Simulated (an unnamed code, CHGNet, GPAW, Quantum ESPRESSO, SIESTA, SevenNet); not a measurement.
# V/W superlattice along [001] (64 atoms) in other programs, against a plane-wave reference

Wanted: errors of other methods on V/W superlattice along [001] (64 atoms). A plane-wave run serves as the reference.

Method: Kohn-Sham DFT, PBE, SSSP efficiency 1.3.0 pseudopotentials, plane waves, in Quantum ESPRESSO 7.5.

### Step 1. Set-up

The cell holds 64 atoms: 32 V and 32 W. Its edges and angles: a = 6.195 Å, b = 6.195 Å, c = 24.789 Å, α = 90.0°, β = 90.0°, γ = 90.0°. Bcc lattice with in-plane constant 3.0975 Å; 4 periods of V and 4 of W along [001], 2 x 2 in-plane cells; the two parts stretched along z by 0.9633 and 1.0374; not relaxed, displaced by a Gaussian of 0.02 Å. Then every atom was moved at random, 0.03 Å r.m.s. a Cartesian component. Regions: V, 32 atoms (32 V); W, 32 atoms (32 W). The structure's axis is c.

### Step 2. The reference run

File pw.in:

```
&control
  calculation = 'scf'
  pseudo_dir = './pseudo'
  outdir = './tmp'
  disk_io = 'none'
  tprnfor = .true.
  tstress = .true.
/
&system
  ibrav = 0
  nat = 64
  ntyp = 2
  ecutwfc = 45
  ecutrho = 360
  nosym = .true.
  occupations = 'smearing'
  smearing = 'fd'
  degauss = 0.003675
  nspin = 2
  starting_magnetization(1) = 0.5
/
&electrons
  conv_thr = 3.2e-07
  electron_maxstep = 100
  mixing_beta = 0.2
  mixing_mode = 'local-TF'
  diagonalization = 'david'
/
ATOMIC_SPECIES
V1 50.941 V.upf
W 183.840 W.upf
CELL_PARAMETERS angstrom
6.19500 0.00000 0.00000
0.00000 6.19500 0.00000
0.00000 0.00000 24.78867
ATOMIC_POSITIONS crystal
V1 0.00250 0.00087 0.00156
V1 0.50204 0.00047 0.99772
V1 0.99678 0.50117 0.00023
V1 0.99310 0.99244 0.12154
V1 0.24652 0.25745 0.05881
V1 0.49344 0.50656 0.99984
V1 0.49888 0.99765 0.12290
V1 0.74620 0.25752 0.06186
V1 0.99417 0.49868 0.12195
V1 0.25461 0.74986 0.05995
V1 0.99460 0.99450 0.24170
V1 0.24328 0.23885 0.18288
[... 48 atom lines left out ...]
W 0.74888 0.74653 0.80634
W 0.74583 0.24493 0.93330
W 0.23622 0.74839 0.93499
W 0.75795 0.74683 0.93534
K_POINTS gamma
```

Started as:

```console
$ OMP_NUM_THREADS=1 mpirun -np 4 pw.x -in pw.in > output.txt
```

The log of the run:

```text
Program PWSCF
     gamma-point specific algorithms are used
     one sub-group per band group will be used
     scalapack distributed-memory algorithm (size of sub-group:  2*  2 procs)
     Parallelization info
     sticks:   dense  smooth     PW     G-vecs:    dense   smooth      PW
     Min         977     484    121               185034    65292    8182
     Max         982     486    124               185044    65338    8208
     Sum        3917    1941    489               740151   261293   32765
     bravais-lattice index     =            0
     lattice parameter (alat)  =      11.7069  a.u.
     unit-cell volume          =    6419.9619 (a.u.)^3
     number of atoms/cell      =           64
     number of atomic types    =            2
[... lines left out ...]
     scf convergence threshold =      3.2E-07
[... lines left out ...]
     number of k points=     1  Fermi-Dirac smearing, width (Ry)=  0.0037
[... lines left out ...]
     total energy              =   -9779.70492926 Ry
[... lines left out ...]
     total energy              =   -9584.25527879 Ry
[... lines left out ...]
     total energy              =   -9674.36012756 Ry
[... lines left out ...]
     c_bands:  4 eigenvalues not converged
[... lines left out ...]
     total energy              =   -9732.29634064 Ry
[... lines left out ...]
     total energy              =   -9732.29634137 Ry
[... lines left out ...]
    21.7663  21.8171  21.8255  21.8450  21.8581  21.8882  21.9188  21.9232
    21.9377  21.9401  21.9653  21.9743  21.9873  22.0062  22.0177  22.0296
    22.0404  22.0523  22.0525  22.0739  22.0751  22.0970
     the Fermi energy is    19.8551 ev
!    total energy              =   -9732.29634211 Ry
     estimated scf accuracy    <       0.00000016 Ry
     smearing contrib. (-TS)   =      -0.05659640 Ry
     internal energy E=F+TS    =   -9732.23974571 Ry
     The total energy is F=E-TS. E is the sum of the following terms:
     one-electron contribution =   -2016.85182425 Ry
     hartree contribution      =    1479.72457161 Ry
     xc contribution           =   -1950.51280404 Ry
     ewald contribution        =   -7244.59968903 Ry
     total magnetization       =    14.67 Bohr mag/cell
     absolute magnetization    =    14.82 Bohr mag/cell
     convergence has been achieved in  37 iterations
     negative rho (up, down):  1.081E+00 1.088E+00
     Forces acting on atoms (cartesian axes, Ry/au):
     atom    1 type  1   force =     0.00221019    0.00019178   -0.00377491
     atom    2 type  1   force =     0.00438734    0.00241287    0.01245376
     atom    3 type  1   force =     0.00568844   -0.00163821    0.01594128
[...]
atom   63 type  2   force =     0.03395578    0.00983377    0.03497825
     atom   64 type  2   force =    -0.03688297    0.00692430    0.04634254
     Total force =     0.227738     Total SCF correction =     0.001579
     Computing stress (Cartesian axis) and pressure
     negative rho (up, down):  1.081E+00 1.088E+00
          total   stress  (Ry/bohr**3)                   (kbar)     P=       24.96
   0.00021762  -0.00000259   0.00001225           32.01       -0.38        1.80
  -0.00000259   0.00021477   0.00001311           -0.38       31.59        1.93
   0.00001225   0.00001311   0.00007667            1.80        1.93       11.28
     Message from routine punch:
     Nothing written, as per user request (disk_io='none')
```

Elapsed: 17 min, on 4 MPI ranks of Arm Neoverse V2, shared host; peak memory 4 GiB.

Banners, paths, timers and routine set-up lines are dropped from the logs unmarked, and long logs keep their key lines alone; longer cuts are marked.

Numbers from this run:

* r.m.s. force component: 0.4226 eV/Å
* longest force: 1.581 eV/Å
* pressure: 2.496 GPa

### Step 3. The other programs

The programs:
- CHGNet: machine-learned potential, published weights.
- SIESTA 5.4.2: numerical atomic orbitals, whose automatically made sets are far from complete, with PseudoDojo norm-conserving potentials that we converted to its format (checked against plane waves on the same files for H, C, O, Si, Ge and Ca alone); labels give functional, basis size, energy shift and mesh cutoff.
- SevenNet: machine-learned potential, published weights.

All use the same cell and atoms; the electronic-structure runs use the same k-mesh, and an electronic temperature of 580 K (0.05 eV) where levels are smeared.

Differences are against the plane-wave reference, forces as r.m.s. over components; share is that over the reference's r.m.s. force, slope the least-squares factor from reference forces to these. Total energies of different programs have different zeros and aren't compared.

```csv
run,"Δ force, r.m.s. (meV/Å)",share (%),slope,Δ pressure (GPa),cores,CPU time,memory (GiB)
reference,-,-,-,-,4,70 min,4.0
CHGNet 0.3.0 potential,214,50.7,0.702,1.15,1,-,-
CHGNet r2SCAN potential,245,58.0,0.487,-2.10,1,-,-
"SIESTA PBE, DZP, shift 0.01 Ry, mesh 500 Ry",80.4,19.0,1.141,0.0946,4,-,-
SevenNet 0 potential,200,47.2,0.821,1.55,1,-,-
```

CPU time is summed over cores on a shared host, where runs went side by side, so it is rough. Memory under MPI is the largest rank's times the ranks.

Runs without a result: GPAW PBE, LCAO dzp, h 0.2 Å (cut off at its time limit); SIESTA PBE, SZ, shift 0.01 Ry, mesh 500 Ry (cut off at its time limit); GPAW RPBE, LCAO dzp, h 0.2 Å (cut off at its time limit); GPAW PBE, LCAO szp(dzp), h 0.2 Å (cut off at its time limit); GPAW PBE, LCAO dzp, h 0.22 Å (cut off at its time limit); GPAW PBE, LCAO sz(dzp), h 0.2 Å (cut off at its time limit).

### Step 4. Results

| Quantity | Value |
| --- | --- |
| reference r.m.s. force component | 0.423 eV/Å |
| nearest in forces | SIESTA PBE, DZP, shift 0.01 Ry, mesh 500 Ry, 19 % |
| farthest in forces | CHGNet r2SCAN potential, 58 % |

What this shows: The PBE run in local orbitals differs by 19 % (SIESTA PBE, DZP, shift 0.01 Ry, mesh 500 Ry); basis, grid and potentials can all enter. Machine-learned potentials differ by 47 % (SevenNet 0 potential) to 58 % (CHGNet r2SCAN potential); they were trained on other programs' data, some at another functional. Among those trained on PBE data the slope goes as low as 0.70, with a correlation of 0.86, so directions differ as well as sizes. SIESTA PBE, DZP, shift 0.01 Ry, mesh 500 Ry needed 72 SCF steps. SIESTA PBE, DZP, shift 0.01 Ry, mesh 500 Ry stiffens the forces by a factor of 1.14 while following their directions (correlation 0.994); the difference isn't even, but is largest on one element. In the reference: levels near the Fermi energy are neither full nor empty under the smearing, so no gap is quoted. The reference's pressure holds the uncorrected Pulay stress of its 45 Ry basis, so small pressure differences, and their order, may be the reference's own error. Machine-learned potentials mimic data converged in k, so the reference's own k-point error enters their differences. The host structure and its lattice constant were typed by rule, without a check against the phase diagram. The reference's pressure of 2.5 GPa belongs to a cell and atoms that aren't relaxed at this level. The electronic-structure runs sample only Γ, in a cell whose shortest periodic width is 6 Å, which is coarse for a cell with partly filled levels. Spin–orbit coupling is left out, which matters for the levels of the heavy elements.

[Also dropped from logs without a mark: logging warnings of Python, and SIESTA's first energy breakdown and zero terms.]

[Logs are printed without paths, hosts, clocks, repeated set-up lines and the standing remarks that a program may print on its own settings, such as how far it seeks lower states.]

[Hosts, paths, dates, database ids (printed as entryN), source tags and the programs' standing remarks are cut or masked in the printed files.]
